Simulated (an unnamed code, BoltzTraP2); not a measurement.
## Carriers in LiCuI2 (invented, CuAu-ordered zincblende type)

Wanted: the gap, valleys, effective masses and constant-relaxation-time transport of LiCuI2 (invented, CuAu-ordered zincblende type).

Method: DFT PBEsol, scalar-relativistic, plane waves, PAW, in the unnamed code.

This is a report of a sequence of runs, with most program output left out.

## (1) Starting point

The structure is tetragonal, space group P-4m2 (No. 115). Conventional cell: a = 4.509 Å, b = 4.509 Å, c = 6.377 Å, α = 90.00°, β = 90.00°, γ = 90.00°. Nearest to Li lie 4 I at 2.76 Å. Cu has 4 I at 2.76 Å nearest. I has 2 Cu at 2.76 Å and 2 Li at 2.76 Å nearest. Farther neighbours and most contacts between anions are not listed.

## (2) A first look on a coarse mesh

A coarse mesh with broad smearing shows cheaply whether there is a gap and how far the cell is from rest. The later settings follow from it.

The input, input.yaml:

```yaml
crystal:
  lattice:
    - [4.50902, 0.0, 0.0]
    - [0.0, 4.50902, 0.0]
    - [0.0, 0.0, 6.37672]
  atoms:
    - { symbol: Li, position: [0.0, 0.0, 0.0] }
    - { symbol: Cu, position: [0.5, 0.5, 0.5] }
    - { symbol: I, position: [0.0, 0.5, 0.25] }
    - { symbol: I, position: [0.5, 0.0, 0.75] }
kpoints:
  mp_grid: { grid: [4, 4, 4] }
hamiltonian:
  xc: pbesol
scf:
  occupations: { method: gaussian, width: 0.1 }
output:
  forces: true
  stress: true
  eigenvalues: true
```

Started as:

```
$ dft run input.yaml --threads 2 --pin off --max-ram 5120MiB --backend cpu --events-out ev --progress --plain --runs-dir out
```

It took 1.9 s on 2 threads of Intel Xeon Platinum 8559C (Emerald Rapids), shared host; peak memory 0.45 GiB.

A gap read on the k-mesh alone can miss the band edges.

This step gave:

* free energy: -21658.6668 eV
* pressure: -3.089 GPa
* energy per atom: -5414.6667 eV
* volume per atom: 32.41 Å³
* VBM k: 0, 0, 0
* CBM k: 0, 0, 0
* gap on the ground-state mesh: 1.708 eV
* direct gap on the ground-state mesh: 1.708 eV

Force by atom:

```
atom  x (eV/Å)  y (eV/Å)  z (eV/Å)   size
 Li1     0.000     0.000     0.000  0.000
 Cu2     0.000     0.000     0.000  0.000
  I3     0.000     0.000     0.662  0.662
  I4     0.000     0.000    -0.662  0.662
```

The cell starts stretched (-3.1 GPa), and the mesh shows a gap of 1.71 eV.

## (3) Rough relaxation

The start is far from rest, so a rough relaxation on the coarse mesh comes first.

Changes to input.yaml since step 2:

```diff
@@ -20 +20,6 @@
   eigenvalues: true
+relax:
+  adjacent_minimum: "off"
+  f_tol: 0.05
+  max_steps: 80
+  cell: { stress_tol: 0.5 }
```

Run time: 9.2 s. Hardware: 2 threads; peak memory 0.48 GiB.

The steps of the relaxation:

```
step  energy less that of the first step (eV)  largest force component (eV/Å)  pressure (GPa)  volume (Å³)
   1                                   0.0000                          0.6618           -3.09       129.65
   2                                  -0.2165                          0.3497           -0.32       118.91
   3                                  -0.2512                          0.0389           -0.12       114.99
  4*                                  -0.2483                          0.0390           -0.12       114.99
```

Relaxation steps marked * repeat the geometry before them on a plane-wave basis chosen anew for their cell, so energy and pressure can jump there.

The run keeps the 8 symmetry operations that it works with, so distortions that break them were not tested.

```
conventional cell, symmetrised  before  after   change
                         a (Å)   4.509  4.335   -3.9 %
                         b (Å)   4.509  4.335   -3.9 %
                         c (Å)   6.377  6.118   -4.1 %
              volume (Å³/atom)   32.41  28.75  -11.3 %
```

The atoms that moved most (Å, as changes of fractional coordinates times the final cell):

```
atom     dx     dy      dz  length
  I3  0.000  0.000   0.098   0.098
  I4  0.000  0.000  -0.098   0.098
```

Final coordinates:

```xyz
4
Lattice="4.3352 0.0000 0.0000 0.0000 4.3352 0.0000 0.0000 0.0000 6.1182" Properties=species:S:1:pos:R:3 pbc="T T T"
Li    0.0000    0.0000    0.0000
Cu    2.1676    2.1676    3.0591
I     0.0000    2.1676    1.6279
I     2.1676    0.0000    4.4903
```

Numbers from this step:

```yaml
free_energy: -21658.9151 eV
pressure: -0.1212 GPa
energy_per_atom: -5414.7288 eV
volume_per_atom: 28.75 Å³
gap_on_the_ground_state_mesh: 2.065 eV
direct_gap_on_the_ground_state_mesh: 2.065 eV
```

The relaxation ends with a largest force component of 0.039 eV/Å and a pressure of -0.12 GPa.

## (4) Relaxation

Gaps and masses hang on the geometry, which is therefore relaxed at this level first.

The input, input.yaml:

```yaml
crystal:
  lattice:
    - [4.3352162611, 0.0, 0.0]
    - [0.0, 4.3352162611, 0.0]
    - [0.0, 0.0, 6.118158927]
  atoms:
    - { symbol: Li, position: [0.0, 0.0, 0.0] }
    - { symbol: Cu, position: [0.5, 0.5, 0.5] }
    - { symbol: I, position: [0.0, 0.5, 0.2660765364] }
    - { symbol: I, position: [0.5, 0.0, 0.7339234636] }
kpoints:
  mp_grid: { grid: [6, 6, 6] }
hamiltonian:
  xc: pbesol
scf:
  occupations: { method: gaussian, width: 0.02 }
output:
  forces: true
  stress: true
  eigenvalues: true
  write_density: true
  write_potential: true
  elf: true
  volumetric_format: npy
relax:
  adjacent_minimum: "off"
  f_tol: 0.005
  max_steps: 80
  cell: { stress_tol: 0.05 }
```

Wall time 22 s (2 threads); peak memory 0.53 GiB; 44 s of CPU time.

Relaxation path:

```
step  energy less that of the first step (eV)  largest force component (eV/Å)  pressure (GPa)  volume (Å³)
   1                                   0.0000                          0.0465           -0.18       114.99
   2                                  -0.0013                          0.0249            0.00       114.68
   3                                  -0.0020                          0.0128            0.06       114.41
   4                                  -0.0023                          0.0003            0.03       114.46
  5*                                  -0.0022                          0.0003            0.03       114.46
```

Relaxation steps marked * repeat the geometry before them on a plane-wave basis chosen anew for their cell, so energy and pressure can jump there.

The run keeps the 8 symmetry operations that it works with, so distortions that break them were not tested.

```
conventional cell, symmetrised  before  after  change
                         a (Å)   4.335  4.296  -0.9 %
                         b (Å)   4.335  4.296  -0.9 %
                         c (Å)   6.118  6.202  +1.4 %
              volume (Å³/atom)   28.75  28.62  -0.5 %
```

Final coordinates:

```cif
data_structure
_symmetry_space_group_name_H-M 'P 1'
_symmetry_Int_Tables_number 1
_cell_length_a 4.2961
_cell_length_b 4.2961
_cell_length_c 6.2017
_cell_angle_alpha 90.000
_cell_angle_beta 90.000
_cell_angle_gamma 90.000
_cell_volume 114.46
loop_
_atom_site_label
_atom_site_type_symbol
_atom_site_fract_x
_atom_site_fract_y
_atom_site_fract_z
_atom_site_occupancy
Li1 Li 0.00000 0.00000 0.00000 1
Cu2 Cu 0.50000 0.50000 0.50000 1
I3 I 0.00000 0.50000 0.26738 1
I4 I 0.50000 0.00000 0.73262 1
```

This step gave:

```
free energy                         : -21658.9311 eV
pressure                            : 0.03468 GPa
energy per atom                     : -5414.7328 eV
volume per atom                     : 28.62 Å³
gap on the ground-state mesh        : 2.085 eV
direct gap on the ground-state mesh : 2.085 eV
```

Electrostatic potential energy in the ac plane at fractional y = 0.000, with atoms of Li and I within 0.2 Å of it. With pseudopotentials it is smooth inside the atoms' cores, unlike the true potential.

Values in eV, 20 rows by 14 columns, each cell a mean:
```
-15 -14  -2   5   7   7   6   6   7   7   7   4  -8 -15
-10  -5   3   5   5   2  -2  -3  -1   3   6   5   0  -7
  3   5   6   5   0 -10 -13 -13 -13  -7   2   6   5   4
  7   7   7   3  -9 -12  -2   2  -6 -13  -4   5   7   7
  9   9   7   0 -12  -4  10  11   7 -11  -8   4   8   9
 10   9   8   0 -12  -4  10  11   7 -11  -8   4   9  10
 10  10   8   3  -9 -11  -1   3  -5 -13  -4   6   9  10
 11  10   9   6  -1 -11 -13 -13 -13  -7   2   8  10  10
 11  11  10   9   6   1  -3  -4  -2   3   7   9  10  11
 11  11  10  10   9   8   6   6   7   8   9  10  11  11
 11  11  11  10  10  10  10   9  10  10  10  11  11  11
 11  11  11  11  11  10  10  10  10  10  11  11  11  11
 10  10  11  11  11  11  11  11  11  11  11  11  11  10
 10  10  10  10  11  11  11  11  11  11  11  10  10  10
  9  10  10  10  10  10  11  11  11  10  10  10  10  10
  8   8   9   9  10  10  10  10  10  10  10   9   9   8
  5   6   7   8   9  10  10  10  10  10   9   8   7   6
 -4   0   5   7   9  10  10  10  10   9   8   6   3  -2
-14 -12   0   6   8   9  10  10  10   9   7   5  -5 -13
-15 -15  -4   5   8   9   9   9   9   8   7   3 -10 -15
```
Columns run along a (4.3 Å; values clipped at the 3rd and 97th percentile), rows up along c (6.2 Å). Atoms in or near the plane, at fractional coordinates: Li at (0.00, 0.00), I at (0.50, 0.73).

Valence density in the ac plane at fractional y = 0.000, with atoms of Li and I within 0.2 Å of it. It is the smooth field of the valence electrons, not physical close to the nuclei.

Values in e/Å³, 20 rows by 14 columns, each cell a mean:
```
 5  2  0  0  0  0  0  0  0  0  0  0  1  3
 1  0  0  0  0  0  1  1  0  0  0  0  0  1
 0  0  0  0  0  1  1  1  1  1  0  0  0  0
 0  0  0  0  1  2  6  8  5  1  1  0  0  0
 0  0  0  0  1  5 13 16 10  2  1  0  0  0
 0  0  0  0  1  5 13 16 11  2  1  0  0  0
 0  0  0  0  1  2  6  8  5  1  1  0  0  0
 0  0  0  0  0  1  1  2  1  1  0  0  0  0
 0  0  0  0  0  0  1  1  0  0  0  0  0  0
 0  0  0  0  0  0  0  0  0  0  0  0  0  0
 0  0  0  0  0  0  0  0  0  0  0  0  0  0
 0  0  0  0  0  0  0  0  0  0  0  0  0  0
 0  0  0  0  0  0  0  0  0  0  0  0  0  0
 0  0  0  0  0  0  0  0  0  0  0  0  0  0
 0  0  0  0  0  0  0  0  0  0  0  0  0  0
 0  0  0  0  0  0  0  0  0  0  0  0  0  0
 0  0  0  0  0  0  0  0  0  0  0  0  0  0
 0  0  0  0  0  0  0  0  0  0  0  0  0  0
 3  1  0  0  0  0  0  0  0  0  0  0  0  2
 8  3  0  0  0  0  0  0  0  0  0  0  1  5
```
Columns run along a (4.3 Å), rows up along c (6.2 Å). Atoms in or near the plane, at fractional coordinates: Li at (0.00, 0.00), I at (0.50, 0.73).

ELF in the ac plane at fractional y = 0.000, with atoms of Li and I within 0.2 Å of it. It is the smooth field of the valence electrons, not physical close to the nuclei.

Ten even steps from '0' (0.07 × 1e-1) to '9' (9.83 × 1e-1), each cell a mean:
```
96026777775128
31168777787402
00588665678730
02787533467851
03776423257862
02676423256751
02676533466741
01466655666630
00246666665310
00024566653100
00001233210000
00000001000000
00000000000000
00000000000000
00000000000000
00000000000000
00000000000000
10000000000000
85000122210017
98102455541049
```
Columns run along a (4.3 Å), rows up along c (6.2 Å). Atoms in or near the plane, at fractional coordinates: Li at (0.00, 0.00), I at (0.50, 0.73).

## (5) Tight relaxation

The runs that follow take small differences, which need a base closer to rest than an ordinary relaxation gives.

The input, input.yaml:

```yaml
crystal:
  lattice:
    - [4.2960791912, 0.0, 0.0]
    - [0.0, 4.2960791912, 0.0]
    - [0.0, 0.0, 6.2017122108]
  atoms:
    - { symbol: Li, position: [0.0, 0.0, 0.0] }
    - { symbol: Cu, position: [0.5, 0.5, 0.5] }
    - { symbol: I, position: [0.0, 0.5, 0.2673834275] }
    - { symbol: I, position: [0.5, 0.0, 0.7326165725] }
kpoints:
  mp_grid: { grid: [6, 6, 6] }
hamiltonian:
  xc: pbesol
scf:
  occupations: { method: fixed }
output:
  forces: true
  stress: true
  eigenvalues: true
relax:
  adjacent_minimum: "off"
  f_tol: 0.001
  max_steps: 60
  cell: { stress_tol: 0.01 }
```

Elapsed: 20 s, on 2 threads; peak memory 0.49 GiB.

Little changed from the start: no atom moved by 0.005 Å and no cell edge by 0.1 %.

This step gave:

- pressure: -0.001053 GPa
- volume per atom: 28.65 Å³
- gap on the ground-state mesh: 2.082 eV
- direct gap on the ground-state mesh: 2.082 eV

## (6) Bands over the whole zone

A mesh of 14×14×10 points at fixed density shows where the extrema lie and feeds the interpolation.

The input, input.yaml:

```yaml
crystal:
  lattice:
    - [4.2971001835, 0.0, 0.0]
    - [0.0, 4.2971001835, 0.0]
    - [0.0, 0.0, 6.2069930768]
  atoms:
    - { symbol: Li, position: [0.0, 0.0, 0.0] }
    - { symbol: Cu, position: [0.5, 0.5, 0.5] }
    - { symbol: I, position: [0.0, 0.5, 0.2674876855] }
    - { symbol: I, position: [0.5, 0.0, 0.7325123145] }
kpoints:
  mp_grid: { grid: [6, 6, 6] }
  band_path:
    path:
      - [[0.0, 0.0, 0.0], [0.0, 0.5, 0.0], [0.5, 0.5, 0.0], [0.0, 0.0, 0.0], [0.0, 0.0, 0.5], [0.0, 0.5, 0.5], [0.5, 0.5, 0.5], [0.0, 0.0, 0.5]]
      - [[0.0, 0.5, 0.0], [0.0, 0.5, 0.5]]
      - [[0.5, 0.5, 0.0], [0.5, 0.5, 0.5]]
    npoints: 8
hamiltonian:
  xc: pbesol
scf:
  occupations: { method: gaussian, width: 0.01 }
  n_extra_bands: 10
output:
  eigenvalues: true
  boltztrap: { nscf_kmesh: [14, 14, 10] }
checkpoint:
  read: start.run
  write: ck
  compress: false
  write_wavefunctions: false
  write_every: 100000
```

Run time: 21 s. Hardware: 2 threads; peak memory 0.74 GiB; 41 s of CPU time.

Numbers from this step:

| Item | Value |
| --- | --- |
| free energy | -21658.9312 eV |

The electronic bands at the labelled points (eV, zero at the Fermi level of the run; v1 is the highest filled band, c1 the lowest empty one):

```
    point     v4     v3     v2     v1    c1    c2    c3    c4
        Γ  -2.37  -1.10  -1.04  -1.04  1.04  1.92  3.11  4.31
  halfway  -2.25  -1.76  -1.51  -1.17  2.05  2.92  4.08  4.69
        X  -2.09  -1.93  -1.88  -1.43  2.77  3.83  4.56  4.85
  halfway  -2.24  -2.07  -2.06  -1.88  2.64  2.88  3.17  4.39
        M  -2.35  -2.35  -2.12  -2.08  1.92  1.92  2.20  3.83
  halfway  -2.23  -1.85  -1.78  -1.71  2.72  3.16  3.80  5.22
        Γ  -2.37  -1.10  -1.04  -1.04  1.04  1.92  3.11  4.31
  halfway  -2.36  -1.40  -1.18  -1.18  1.77  2.19  3.12  4.22
        Z  -2.36  -1.58  -1.31  -1.31  2.54  2.68  2.82  4.39
  halfway  -2.22  -1.70  -1.43  -1.32  2.17  3.45  4.18  4.45
        R  -1.96  -1.92  -1.41  -1.38  1.53  3.26  4.58  4.61
  halfway  -2.30  -2.09  -1.95  -1.76  2.92  3.81  3.85  4.28
        A  -2.41  -2.41  -2.23  -2.03  3.66  3.66  4.16  5.19
  halfway  -2.25  -2.03  -1.63  -1.53  3.02  3.69  4.46  4.85
        Z  -2.36  -1.58  -1.31  -1.31  2.54  2.68  2.82  4.39
jump to X  -2.09  -1.93  -1.88  -1.43  2.77  3.83  4.56  4.85
  halfway  -2.01  -1.94  -1.67  -1.40  2.13  3.62  4.35  4.47
        R  -1.96  -1.92  -1.41  -1.38  1.53  3.26  4.58  4.61
jump to M  -2.35  -2.35  -2.12  -2.08  1.92  1.92  2.20  3.83
  halfway  -2.38  -2.38  -2.17  -2.08  2.54  2.54  2.90  4.32
        A  -2.41  -2.41  -2.23  -2.03  3.66  3.66  4.16  5.19
```

On this path the gap is direct, 2.08 eV, with the valence top at Γ and the conduction bottom at Γ.

## (7) Curvature at the band edges

The curvature is taken from levels at small steps around each extremum, in 13 directions and at two step lengths.

input.yaml, the sections that differ from step 6:

```yaml
kpoints:
  mp_grid: { grid: [6, 6, 6] }
output:
  eigenvalues: true
  eigenstates:
    kpoints:
      - [0.0, 0.0, 0.0]
      - [0.005471238, 0.0, 0.0]
      - [0.0, 0.005471238, 0.0]
      - [0.0, 0.0, 0.007902989]
      - [0.003868749, 0.003868749, 0.0]
      - [0.003868749, -0.003868749, 0.0]
      - [0.003868749, 0.0, 0.005588257]
      - [0.003868749, 0.0, -0.005588257]
      [... 204 more points cut here ...]
# crystal, hamiltonian, scf, checkpoint: as in step 6
```

It took 19 s on 2 threads; peak memory 0.74 GiB.

This step gave:

```
gap                             : 2.082 eV
least direct gap at the extrema : 2.082 eV
```

Principal masses from central differences at 0.008 and 0.03 1/Å; none where several bands meet, where no mass tensor could be fitted or where the gap at the point is too small for a parabola. Band extrema:

```
      band  point    k1    k2    k3  valleys in the zone  degeneracy  E - E_VBM (eV)  direct gap there (eV)  m1 (m_e)  m2 (m_e)  m3 (m_e)  DOS mass of one valley (m_e)  conductivity mass (m_e)  non-parabolicity (1/eV)
conduction      Γ     0     0     0                    1           1           2.082                  2.082     0.223     0.223      0.25                         0.232                    0.231                        -
conduction      R     0  -0.5  -0.5                    2           1           2.572                   2.91     0.207     0.325     0.624                         0.348                    0.316                        -
conduction      M  -0.5  -0.5     0                    1           2           2.959                  4.001         -         -         -                             -                        -                        -
   valence      Γ     0     0     0                    1           2               0                  2.082         -         -         -                             -                        -                        -
```

Cartesian directions of the cell. Directional masses, by row:

```
      band  point  branch from the edge  offset from the edge (eV)  m along 100 (m_e)  m along 010 (m_e)  m along 001 (m_e)  m along 110 (m_e)  m along 101 (m_e)  m along 011 (m_e)  m along 111 (m_e)
conduction      Γ                     1                          0              0.223              0.223               0.25              0.223              0.236              0.236              0.231
conduction      R                     1                          0              0.207              0.625              0.325              0.311              0.253              0.427              0.315
conduction      M                     1                          0                1.3                1.3              0.367               19.1              0.575              0.575               1.08
conduction      M                     2                          0              0.492              0.492              0.367              0.362               0.42               0.42              0.364
   valence      Γ                     1                          0               4.13               4.13               1.45              0.771               2.14               2.14              0.917
   valence      Γ                     2                          0              0.299              0.299               1.45              0.437              0.497              0.497              0.572
   valence      Γ                     3                     0.0553              0.975              0.975              0.492              0.984               0.62               0.62              0.697
```

The band alignment (eV, zero at the valence-band maximum):

```
              energy (eV)
conduction Γ         2.08
conduction R         2.57
conduction M         2.96
conduction M         2.96
   valence Γ         0.00
   valence Γ         0.00
   valence Γ        -0.06
```

The refined gap is 2.082 eV, within a few meV of the value on the ground-state mesh. Spin–orbit coupling is left out, and with these heavy atoms it can move the edges and change the masses.

[end of part 1 of 3]

[Launcher and loader lines and one remark on files are left out of these logs.]

[Logs are printed without paths, hosts, clocks, repeated set-up lines and the standing remarks that a program may print on its own settings, such as how far it seeks lower states.]

[Hosts, paths, dates, database ids (printed as entryN), source tags and the programs' standing remarks are cut or masked in the printed files.]
